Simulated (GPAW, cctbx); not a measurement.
# Reading charge transfer from structure factors

HfRu, Pm-3m (no. 221), a = 3.2503 Å, b = 3.2503 Å, c = 3.2503 Å, α = 90.00°, β = 90.00°, γ = 90.00°.

```csv
atom,mult.,x,y,z
Hf1,1,0,0,0
Ru1,1,1/2,1/2,1/2
```

The structure was built from the caesium chloride structure type, with a starting volume within about 10 % of a database entry's, and then relaxed; it need not be the stable form.

Absolute values of the static structure factors of the conventional cell from DFT (PBE, GPAW) against free spherical atoms, in electrons:

| hkl | d (Å) | free atoms | crystal |
| --- | --- | --- | --- |
| 010 | 3.250 | 26.32 | 26.29 |
| 011 | 2.298 | 93.62 | 93.33 |
| 111 | 1.877 | 24.73 | 24.90 |
| 020 | 1.625 | 82.97 | 82.80 |
| 021 | 1.454 | 23.15 | 23.23 |
| 121 | 1.327 | 75.67 | 75.77 |
| 022 | 1.149 | 70.20 | 70.29 |
| 122 | 1.083 | 20.33 | 20.25 |
| 030 | 1.083 | 20.33 | 20.42 |
| 031 | 1.028 | 65.90 | 65.82 |

**Question.** Which way does charge move, and which reflections show it best?

Project each element's phase sum on the total phase. At low angle |F| should rise if density moves to atoms that scatter in phase and fall if it moves to atoms that scatter against it.

| hkl | Hf in phase | Ru in phase | change (e) | (%) |
| --- | --- | --- | --- | --- |
| 010 | +1.0 | -1.0 | -0.03 | -0.1 |
| 011 | +1.0 | +1.0 | -0.29 | -0.3 |
| 111 | +1.0 | -1.0 | +0.18 | +0.7 |
| 020 | +1.0 | +1.0 | -0.17 | -0.2 |
| 021 | +1.0 | -1.0 | +0.08 | +0.3 |
| 121 | +1.0 | +1.0 | +0.10 | +0.1 |
| 022 | +1.0 | +1.0 | +0.09 | +0.1 |
| 122 | +1.0 | -1.0 | -0.08 | -0.4 |

Low-angle reflections that set elements apart and change by more than 0.05 e: 111. The real-space density gives Voronoi charges Hf +0.16, Ru -0.16 e. The rule read on the reflections points the other way from these charges in every case, so the two measures disagree on the direction. The reflections see the density near the nuclei and the atoms' change of size and shape; Voronoi cells count what crosses the midplanes.

Run times and hardware (HfRu), on shared hosts:

| program | run | level | atoms | k-mesh | cutoff | hardware | wall time |
| --- | --- | --- | --- | --- | --- | --- | --- |
| GPAW | relaxation | PBE | 2 | 6×6×6 | 570 eV | 4 MPI ranks of Arm Neoverse V2 | 12 s |
| GPAW | SCF and density | PBE | 2 | 7×7×7 | 450 eV | 4 MPI ranks of Arm Neoverse V2 | 4.9 s |
| cctbx | structure factors | – | – | – | – | 1 thread of Arm Neoverse V2 | 0.23 s |

Each time is that of one step. Some steps read the files of earlier runs, which need not all be listed here.

[Outputs are excerpts: Python notices, other lines and further rows are left out; steps that failed or that the build refused (PBEsol, TPSS) are not shown.]

[Logs are printed without paths, hosts, clocks, repeated set-up lines and the standing remarks that a program may print on its own settings, such as how far it seeks lower states.]
